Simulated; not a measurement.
# 1T-BiTeI monolayer in a perpendicular field

What dipole does a perpendicular field induce in the 1T-BiTeI monolayer, and does the gap follow? A positive field points along +c.

Main program and level: unnamed code; plane-wave DFT, PBE-D3(BJ), built-in PAW (set soft_1); PAW set soft_1.

### Step 1. The starting structure

The cell holds 3 atoms: 1 I, 1 Bi and 1 Te. Its edges and angles: a = 4.377 Å, b = 4.377 Å, c = 37.426 Å, α = 90.0°, β = 90.0°, γ = 120.0°. Vacuum lies along c.

### Step 2. Relaxation

The starting cell is a guess, so the in-plane lattice and the atoms are relaxed first, with the slab cut off from its images along the normal.

File input.yaml:

```yaml
crystal:
  lattice:
    - [4.37725, 0.0, 0.0]
    - [-2.188625, 3.7908096987, 0.0]
    - [0.0, 0.0, 37.4256481377]
  atoms:
    - { symbol: I, position: [0.6666666667, 0.3333333333, 0.4569059148] }
    - { symbol: Bi, position: [0.0, 0.0, 0.5019301871] }
    - { symbol: Te, position: [0.3333333333, 0.6666666667, 0.5430940852] }
  periodic: [true, true, false]
kpoints:
  mp_grid: { grid: [12, 12, 1] }
hamiltonian:
  xc: pbe
  dispersion: d3bj
  pseudopotentials: { kind: paw, paw: { folder: soft_1 } }
scf:
  occupations: { method: fermi_dirac, width: 0.05 }
  convergence: { dr2_threshold: 1.0e-09 }
relax:
  f_tol: 0.004
  max_steps: 90
  cell: {}
output:
  write_potential: true
  write_density: true
  volumetric_format: npy
```

Started as:

```bash
$ dft run input.yaml --threads 2 --pin off --max-ram 3072MiB --backend cpu --events-out ev --progress --plain --runs-dir out
```

Numbers of over 12 decimals in the logs are rounded to 6 here.

Log:

```text
Warning: relax.cell: scf.convergence.dr2_threshold = 1e-9 eV is looser than the 1.71509162412e-10 eV advised for a relaxation that steers and ends on the stress (1e-10 eV for each atom of the cell: 3, times the square of relax.cell.stress_2d_tol = 0.05 N/m over 13.2 Å (the atoms' height at the walk's start and 5 Å past either face), 3.781e-2 GPa, over a crystal's default 0.05). What an SCF threshold leaves in a stress goes as its square root, and in the free energy as the threshold itself, and one threshold admits the most on a small cell: [figures from the program's tests cut] Set scf.convergence.dr2_threshold to 1.71509162412e-10 eV or tighter. [rest of the remark cut]
Engine: dft, aarch64-unknown-linux-gnu
Pseudopotentials: kind: paw
Pseudopotential: I, paw, valence charge 17, recommended cutoff 420 eV (normal), soft_1/I.paw
Pseudopotential: Bi, paw, valence charge 15, recommended cutoff 420 eV (normal), soft_1/Bi.paw
Pseudopotential: Te, paw, valence charge 16, recommended cutoff 420 eV (normal), soft_1/Te.paw
Functional definition: PBE
  parameter kappa = 0.804
  parameter beta = 0.066725
  exchange = pbe_x(kappa = kappa, mu = beta*pi^2/3)
  correlation = pbe_c(beta = beta)
Crystal: 3 atoms, lattice volume = 621.016 Å³
Basis set: ecut = 420 eV, 12251 PW (Γ), exchange–correlation on 60×60×512 points (8 copies of the dense FFT grid, shifted against one another)
Bands: 29, of which v1, the nominal top of the filled ones, is band 24 counted from 1 (23 counted from 0)
Symmetry: 6 space group operations
Space group: P3m1 (ITA 156), of the structure as read, at distance tolerance 8.5e-5 Å
k-points: 19 of 144 (time reversal used)
Non-local potential: I, projectors of the file, l = 0: 2, l = 1: 2, l = 2: 2, l = 3: 1
Non-local potential: Bi, projectors of the file, l = 0: 2, l = 1: 2, l = 2: 2, l = 3: 1
Non-local potential: Te, projectors of the file, l = 0: 2, l = 1: 2, l = 2: 2, l = 3: 1
PAW form: soft (Blöchl's): semilocal exchange-correlation on the pseudo side does not see the compensation charge
PAW one-centre angular grid: I, 590 points (default); XC on 64 Gauss nodes
PAW one-centre angular grid: Bi, 590 points (default); XC on 64 Gauss nodes
PAW one-centre angular grid: Te, 590 points (default); XC on 64 Gauss nodes
Initial density: superposition of atomic densities (neutral atoms: chi_scale 0, normalization atom)
Initial wavefunctions: pseudopotential atomic-orbital guess
Functional: x = pbe(κ = 0.804, μ = 0.219515), c = pbe(β = 0.066725)
iter 1 solved again at ethr=2.07e-3 eV; its pass at ethr=3.10e-3 eV (dr2=9.93e-1 eV) is discarded
SCF iter   1: F=—  HF=-26893.956044 eV  |F-HF|=—  |Δ(HF+E_count)|=         —  Δρ=7.59e-3  dr2=9.87e-1  ethr=2.07e-3  ⟨swp⟩=1.5  Hψ=4968  notcnv=0
preconditioner: auto → Resta (q_TF=auto, 1.781 Å⁻¹)  ε∞=1.5  [insulator: Δε(μ)=1.458 eV  Ē_g=9.339 eV  σ=0.050 eV  W_gap=1.00  n_scr=62 (ndim 8)  ℏωp=6.3 eV  f_vac=0.802  D(μ)=0.00/eV (n_scr^D=0)  ε∞_Penn≈1.5  vacuum switching on, ρ_ref=6.3e-3 e/Å³]
SCF iter   2: F=—  HF=-26894.001895 eV  |F-HF|=—  |Δ(HF+E_count)|=   4.59e-2  Δρ=5.62e-3  dr2=2.46e0  ethr=2.06e-3  ⟨swp⟩=5.2  Hψ=1738  notcnv=0  defer=12  recentre
SCF iter   3: F=—  HF=-26893.833261 eV  |F-HF|=—  |Δ(HF+E_count)|=   1.69e-1  Δρ=4.46e-3  dr2=5.76e-1  ethr=2.06e-3  ⟨swp⟩=4.6  Hψ=1250  notcnv=0  defer=15
SCF iter   4: F=—  HF=-26893.770710 eV  |F-HF|=—  |Δ(HF+E_count)|=   6.26e-2  Δρ=1.69e-3  dr2=1.45e-2  ethr=1.20e-3  ⟨swp⟩=3.3  Hψ=823  notcnv=0  defer=15
SCF iter   5: F=—  HF=-26893.773850 eV  |F-HF|=—  |Δ(HF+E_count)|=   3.14e-3  Δρ=5.63e-4  dr2=4.71e-3  ethr=3.02e-5  ⟨swp⟩=3.7  Hψ=1153  notcnv=0  defer=15
SCF iter   6: F=—  HF=-26893.773446 eV  |F-HF|=—  |Δ(HF+E_count)|=   4.04e-4  Δρ=2.31e-4  dr2=1.10e-3  ethr=9.82e-6  ⟨swp⟩=3.3  Hψ=1071  notcnv=0  defer=15
SCF iter   7: F=—  HF=-26893.773323 eV  |F-HF|=—  |Δ(HF+E_count)|=   1.24e-4  Δρ=8.40e-5  dr2=1.42e-4  ethr=2.30e-6  ⟨swp⟩=2.2  Hψ=743  notcnv=0  defer=15
SCF iter   8: F=—  HF=-26893.773308 eV  |F-HF|=—  |Δ(HF+E_count)|=   1.50e-5  Δρ=1.33e-5  dr2=2.27e-6  ethr=2.96e-7  ⟨swp⟩=2.5  Hψ=874  notcnv=0  defer=15
SCF iter   9: F=—  HF=-26893.773438 eV  |F-HF|=—  |Δ(HF+E_count)|=   1.31e-4  Δρ=4.46e-6  dr2=8.43e-8  ethr=4.74e-9  ⟨swp⟩=3.0  Hψ=1121  notcnv=0  defer=15
SCF iter  10: F=—  HF=-26893.773438 eV  |F-HF|=—  |Δ(HF+E_count)|=   4.67e-8  Δρ=2.15e-6  dr2=4.70e-8  ethr=1.76e-10  ⟨swp⟩=3.1  Hψ=1151  notcnv=0  defer=15
SCF iter  11: F=—  HF=-26893.773438 eV  |F-HF|=—  |Δ(HF+E_count)|=   1.24e-8  Δρ=7.89e-7  dr2=3.12e-9  ethr=9.78e-11  ⟨swp⟩=3.2  Hψ=1058  notcnv=0  defer=15
SCF iter  12: F=-26893.773438 eV  HF=-26893.773438 eV  |F-HF|=1.06e-10  |Δ(HF+E_count)|=   1.39e-9  Δρ=1.69e-7  dr2=4.66e-10  ethr=2.08e-12  ⟨swp⟩=12.3  Hψ=4129  notcnv=0
SCF 1 converged in 12 iterations: F = -26893.773438 eV  dr2 = 4.66e-10
  greatest PAW one-centre occupation: 0.999 electrons in one spin orbital (limit 2), on the I atom at site 0 (counted from 0), in its partial waves of l = 2
relax step   1: F+E_penalty+E_count = -26893.77343823 eV  Δ(F+E_penalty+E_count) = +0.000e0 eV  max|allowed force component| = 1.877e0 eV/Å  Δτ_max = 0.0000 Å  P = +3.661 N/m  Ω = 621.016 Å³  fix = [c, alpha, beta]  reactions: c +0.000 N/m  (12 SCF iters, accepted)
Crystal: 3 atoms, lattice volume = 626.586 Å³
Basis set: ecut = 420 eV, 12335 PW (Γ), exchange–correlation on 60×60×512 points (8 copies of the dense FFT grid, shifted against one another)
Initial density: handed on by an earlier stage of this run
Initial wavefunctions: those handed on with the density
iter 1 solved again at ethr=2.87e-4 eV; its pass at ethr=3.10e-3 eV (dr2=1.38e-1 eV) is discarded
SCF iter   1: F=—  HF=-26894.188906 eV  |F-HF|=—  |Δ(HF+E_count)|=         —  Δρ=2.10e-3  dr2=1.41e-1  ethr=2.87e-4  ⟨swp⟩=2.5  Hψ=4268  notcnv=0
preconditioner: auto → Resta (q_TF=auto, 1.778 Å⁻¹)  ε∞=1.5  [insulator: Δε(μ)=1.396 eV  Ē_g=8.902 eV  σ=0.050 eV  W_gap=1.00  n_scr=62 (ndim 8)  ℏωp=6.3 eV  f_vac=0.795  D(μ)=0.00/eV (n_scr^D=0)  ε∞_Penn≈1.5  vacuum switching on, ρ_ref=5.7e-3 e/Å³]
SCF iter   2: F=—  HF=-26894.255426 eV  |F-HF|=—  |Δ(HF+E_count)|=   6.65e-2  Δρ=3.17e-3  dr2=9.65e-1  ethr=2.87e-4  ⟨swp⟩=6.1  Hψ=1721  notcnv=0  defer=14  recentre
SCF iter   3: F=—  HF=-26894.176302 eV  |F-HF|=—  |Δ(HF+E_count)|=   7.91e-2  Δρ=1.34e-3  dr2=3.05e-2  ethr=2.87e-4  ⟨swp⟩=5.6  Hψ=1293  notcnv=0  defer=15
SCF iter   4: F=—  HF=-26894.173094 eV  |F-HF|=—  |Δ(HF+E_count)|=   3.21e-3  Δρ=4.51e-4  dr2=7.33e-4  ethr=6.34e-5  ⟨swp⟩=2.4  Hψ=793  notcnv=0  defer=15
[...]
SCF iter   3: F=—  HF=-26894.217396 eV  |F-HF|=—  |Δ(HF+E_count)|=   1.17e-1  Δρ=9.91e-4  dr2=2.41e-2  ethr=3.47e-4  ⟨swp⟩=5.2  Hψ=1234  notcnv=0  defer=13
SCF iter   4: F=—  HF=-26894.214358 eV  |F-HF|=—  |Δ(HF+E_count)|=   3.04e-3  Δρ=3.73e-4  dr2=6.37e-4  ethr=5.03e-5  ⟨swp⟩=2.2  Hψ=809  notcnv=0  defer=13
SCF iter   5: F=—  HF=-26894.214434 eV  |F-HF|=—  |Δ(HF+E_count)|=   7.55e-5  Δρ=1.06e-4  dr2=8.44e-5  ethr=1.33e-6  ⟨swp⟩=3.4  Hψ=927  notcnv=0  defer=13
SCF iter   6: F=—  HF=-26894.214434 eV  |F-HF|=—  |Δ(HF+E_count)|=   5.72e-7  Δρ=2.80e-5  dr2=1.17e-5  ethr=1.76e-7  ⟨swp⟩=3.4  Hψ=1212  notcnv=0  defer=13
SCF iter   7: F=—  HF=-26894.214439 eV  |F-HF|=—  |Δ(HF+E_count)|=   4.57e-6  Δρ=9.77e-6  dr2=1.51e-6  ethr=2.43e-8  ⟨swp⟩=3.1  Hψ=825  notcnv=0  defer=13
SCF iter   8: F=—  HF=-26894.214568 eV  |F-HF|=—  |Δ(HF+E_count)|=   1.29e-4  Δρ=3.41e-6  dr2=1.36e-7  ethr=3.14e-9  ⟨swp⟩=2.2  Hψ=710  notcnv=0  defer=13
SCF iter   9: F=—  HF=-26894.214568 eV  |F-HF|=—  |Δ(HF+E_count)|=   3.70e-8  Δρ=7.42e-7  dr2=3.87e-9  ethr=2.84e-10  ⟨swp⟩=2.7  Hψ=852  notcnv=0  defer=13
SCF iter  10: F=-26894.214568 eV  HF=-26894.214568 eV  |F-HF|=8.95e-10  |Δ(HF+E_count)|=   4.78e-9  Δρ=1.47e-7  dr2=1.17e-10  ethr=2.08e-12  ⟨swp⟩=12.3  Hψ=4108  notcnv=0
SCF 3 converged in 10 iterations: F = -26894.214568 eV  dr2 = 1.17e-10
relax step   3: F+E_penalty+E_count = -26894.21456771 eV  Δ(F+E_penalty+E_count) = -4.121e-2 eV  max|allowed force component| = 2.103e-1 eV/Å  Δτ_max = 0.1525 Å  P = -0.687 N/m  Ω = 623.452 Å³  energy of the carried Pulay correction = -4.371e-5 eV  fix = [c, alpha, beta]  reactions: c -0.000 N/m  (10 SCF iters, accepted)
[...]
relax step   4: F+E_penalty+E_count = -26894.22353933 eV  Δ(F+E_penalty+E_count) = -8.972e-3 eV  max|allowed force component| = 2.461e-2 eV/Å  Δτ_max = 0.0293 Å  P = -0.296 N/m  Ω = 618.868 Å³  energy of the carried Pulay correction = +3.867e-5 eV  fix = [c, alpha, beta]  reactions: c -0.000 N/m  (9 SCF iters, accepted)
[...]
relax step   5: F+E_penalty+E_count = -26894.22511216 eV  Δ(F+E_penalty+E_count) = -1.573e-3 eV  max|allowed force component| = 2.747e-2 eV/Å  Δτ_max = 0.0032 Å  P = -0.096 N/m  Ω = 614.054 Å³  energy of the carried Pulay correction = +1.258e-4 eV  fix = [c, alpha, beta]  reactions: c -0.000 N/m  (9 SCF iters, accepted)
[...]
relax step   6: F+E_penalty+E_count = -26894.22557051 eV  Δ(F+E_penalty+E_count) = -4.583e-4 eV  max|allowed force component| = 1.146e-2 eV/Å  Δτ_max = 0.0071 Å  P = +0.000 N/m  Ω = 610.720 Å³  energy of the carried Pulay correction = +1.866e-4 eV  fix = [c, alpha, beta]  reactions: c +0.000 N/m  (8 SCF iters, accepted)
[...]
relax step   7: F+E_penalty+E_count = -26894.22559778 eV  Δ(F+E_penalty+E_count) = -2.727e-5 eV  max|allowed force component| = 6.888e-4 eV/Å  Δτ_max = 0.0025 Å  P = -0.002 N/m  Ω = 610.375 Å³  energy of the carried Pulay correction = +1.929e-4 eV  fix = [c, alpha, beta]  reactions: c -0.000 N/m  (7 SCF iters, accepted)
Initial wavefunctions: pseudopotential atomic-orbital guess (no wavefunctions were taken with the density)
iter 1 solved again at ethr=2.03e-6 eV; its pass at ethr=3.10e-3 eV (dr2=9.74e-4 eV) is discarded
SCF iter   1: F=—  HF=-26894.225276 eV  |F-HF|=—  |Δ(HF+E_count)|=         —  Δρ=7.31e-6  dr2=1.27e-7  ethr=2.03e-6  ⟨swp⟩=5.3  Hψ=6111  notcnv=0
eigensolver tolerance schedule: the retry pair's looser diagonalisation over-reported the residual by 7683.36 of it (diagonalisation noise at an unbounded share of the residual, at the tolerance the schedule requests for it); recorded, not acted on — ethr = c·dr2/N_el stays at c = 1.0e-1
SCF iter   2: F=—  HF=-26894.225410 eV  |F-HF|=—  |Δ(HF+E_count)|=   1.34e-4  Δρ=3.35e-6  dr2=4.92e-8  ethr=2.64e-10  ⟨swp⟩=5.5  Hψ=1850  notcnv=0
SCF iter   3: F=—  HF=-26894.225410 eV  |F-HF|=—  |Δ(HF+E_count)|=   1.18e-9  Δρ=1.89e-6  dr2=1.20e-8  ethr=1.03e-10  ⟨swp⟩=3.0  Hψ=1012  notcnv=0
SCF iter   4: F=—  HF=-26894.225410 eV  |F-HF|=—  |Δ(HF+E_count)|=   1.35e-8  Δρ=1.16e-6  dr2=7.99e-8  ethr=2.51e-11  ⟨swp⟩=3.7  Hψ=1173  notcnv=0  recentre
SCF iter   5: F=—  HF=-26894.225410 eV  |F-HF|=—  |Δ(HF+E_count)|=   6.19e-9  Δρ=1.01e-6  dr2=1.41e-8  ethr=2.51e-11  ⟨swp⟩=3.4  Hψ=983  notcnv=0
SCF iter   6: F=-26894.225410 eV  HF=-26894.225410 eV  |F-HF|=1.89e-10  |Δ(HF+E_count)|=   1.40e-9  Δρ=3.93e-7  dr2=9.03e-10  ethr=2.08e-12  ⟨swp⟩=16.2  Hψ=4771  notcnv=0
SCF 8 converged in 6 iterations: F = -26894.225410 eV  dr2 = 9.03e-10
relax step   8: F+E_penalty+E_count = -26894.22541033 eV  Δ(F+E_penalty+E_count) = +1.874e-4 eV  max|allowed force component| = 7.034e-4 eV/Å  Δτ_max = 0.0000 Å  P = -0.003 N/m  Ω = 610.375 Å³  fix = [c, alpha, beta]  reactions: c -0.000 N/m  stress off target by 2.83e-3 N/m on what of the cell is left free  SCF on the basis re-selected at this cell (its energy is not comparable with the rows above)  (6 SCF iters)
basis re-selected at this cell: Δ(F+E_penalty+E_count) = +1.874e-4 eV, ΔP = -0.001 N/m vs the last step (what re-selecting the basis moved, of the pressure what is left beyond the Pulay correction that the steps carried, after the strain that the cell walked since its last selection, with what the two solves' SCF thresholds leave and, on support functions, any second-order correction that the steps lacked; it is no m [...]
SCF converged after 6 iterations
Free energy (F): -26894.225410 eV
Harris-Foulkes:  -26894.225410 eV  (|F-HF|=1.89e-10)
Internal energy: -26894.225410 eV  (E = F + TS)
E sigma→0 (E₀):  -26894.225410 eV
Fermi energy:    -4.855572 eV
--- Per-component energies (eV) ---
  E_band       = -1382.687614
  E_kinetic    = 582.236773
  E_local      = -100338.625003  (includes V_loc(G=0)·N_el)
  E_nonlocal   = 589.273760
  E_hartree    = 49571.511253
  E_xc         = -382.163271
  E_vxc        = -343.874063  (∫ρ·V_xc dr)
  E_paw        = -20115.390895  (= ΣΔE_a)
  E_vpaw       = -1014.721336  (= ΣTr[D̂ρ^β])
  E_aug_tail   = -0.002202  (compensation charges beyond the density's cutoff)
  E_ewald      = 43199.759649
  E_disp       = -0.825475  (pairwise vdW)
  E_smearing   = -0.000000  (= −TS)
  E_closure    = 0.000000  (closes the sum)
  Σ components = -26894.225410   (vs F -26894.225410, Δ=0.00e0)
--- Forces (eV/Å), atoms counted from 1 ---
  atom   1  I      0.00000000     0.00000000     0.00017361
  atom   2  Bi     0.00000000     0.00000000    -0.00070384
  atom   3  Te     0.00000000    -0.00000000     0.00052882
  max |Σ_I F_I| component: 1.42e-6 eV/Å
--- 2D stress c σ (N/m, compression-positive) ---
       -0.002832      -0.000000       0.000000
       -0.000000      -0.002832       0.000000
        0.000000       0.000000      -0.000000
  P = ½ c Tr σ = -0.0028 N/m
--- Band table (eV; the first three rows and the last of 19) ---
  k-point 0: bands = [... 20 lower, -6.7464, -6.1981, -6.1021, -6.1021, -4.1005, -3.4438, -3.4438, -0.7160, ... 1 higher]
  k-point 1: bands = [... 20 lower, -6.8758, -6.4767, -6.1099, -5.8499, -3.8367, -3.4063, -3.3333, -0.6107, ... 1 higher]
  k-point 2: bands = [... 20 lower, -7.1642, -6.8591, -6.1636, -5.7761, -3.7128, -3.0783, -2.8841, -0.4184, ... 1 higher]
  k-point 18: bands = [... 20 lower, -8.7748, -6.9949, -6.8607, -6.3266, -2.9224, -2.4382, -2.0550, 1.0895, ... 1 higher]
  the weakly bound empty levels are not read free of the cell's end (no_gap_told)
--- Relaxed structure (7 steps of the walk, 7 accepted, 1 SCFs on fresh bases) ---
  F+E_penalty+E_count = -26894.22541033 eV   max|allowed force component| = 7.034e-4 eV/Å   (the final SCF, on the basis selected at the relaxed cell)
  cell:  # Å, volume = 610.3745 Å³
    - [4.339585, 0, 0]
    - [-2.169793, 3.758191, 0]
    - [0, 0, 37.4256481377]
  atoms:
    - { symbol: I, position: [0.666667, 0.333333, 0.448067] }
    - { symbol: Bi, position: [0, 0, 0.503777] }
    - { symbol: Te, position: [0.333333, 0.666667, 0.550086] }
```

Run time: 2.4 min. Hardware: 2 threads of Arm Neoverse V1, shared host; peak memory 0.85 GiB.

Relaxation path:

| step | energy less that of the first step (eV) | largest force component (eV/Å) | volume (Å³) |
| --- | --- | --- | --- |
| 1 | 0.0000 | 1.8770 | 621.02 |
| 2 | -0.3999 | 0.5884 | 626.59 |
| 3 | -0.4411 | 0.2103 | 623.45 |
| 4 | -0.4501 | 0.0246 | 618.87 |
| 5 | -0.4517 | 0.0275 | 614.05 |
| 6 | -0.4521 | 0.0115 | 610.72 |
| 7 | -0.4522 | 0.0007 | 610.37 |
| 8* | -0.4520 | 0.0007 | 610.37 |

Relaxation steps marked * repeat the geometry before them on a plane-wave basis chosen anew for their cell, so energy and pressure can jump there.

Forces are held to the 6 operations that the run works with; a distortion that breaks them can't arise in this run.

| cell as run | before | after | change |
| --- | --- | --- | --- |
| a (Å) | 4.377 | 4.340 | -0.9 % |
| b (Å) | 4.377 | 4.340 | -0.9 % |

The atoms that moved most (Å, along periodic axes as changes of fractional coordinates times the final cell, across vacuum about the mean position):

| atom | dx | dy | dz | length |
| --- | --- | --- | --- | --- |
| I1 | 0.000 | 0.000 | -0.331 | 0.331 |
| Te3 | 0.000 | 0.000 | 0.262 | 0.262 |
| Bi2 | 0.000 | 0.000 | 0.069 | 0.069 |

Final coordinates:

```xyz
3
Lattice="4.3396 0.0000 0.0000 -2.1698 3.7582 0.0000 0.0000 0.0000 37.4256" Properties=species:S:1:pos:R:3
I     2.1698    1.2527   16.7692
Bi    0.0000    0.0000   18.8542
Te    0.0000    2.5055   20.5873
```

The lattice constant a goes from 4.377 to 4.340 Å.

(Part 1 of 2 ends here.)

[Logs are printed without paths, hosts, clocks, repeated set-up lines and the standing remarks that a program may print on its own settings, such as how far it seeks lower states.]

[Hosts, paths, dates, database ids (printed as entryN), source tags and the programs' standing remarks are cut or masked in the printed files.]

[Maps of the electrostatic potential energy from the program leave out the sawtooth potential of an applied field or a dipole correction, so their vacuum need not be flat; planar profiles and work functions include it.]
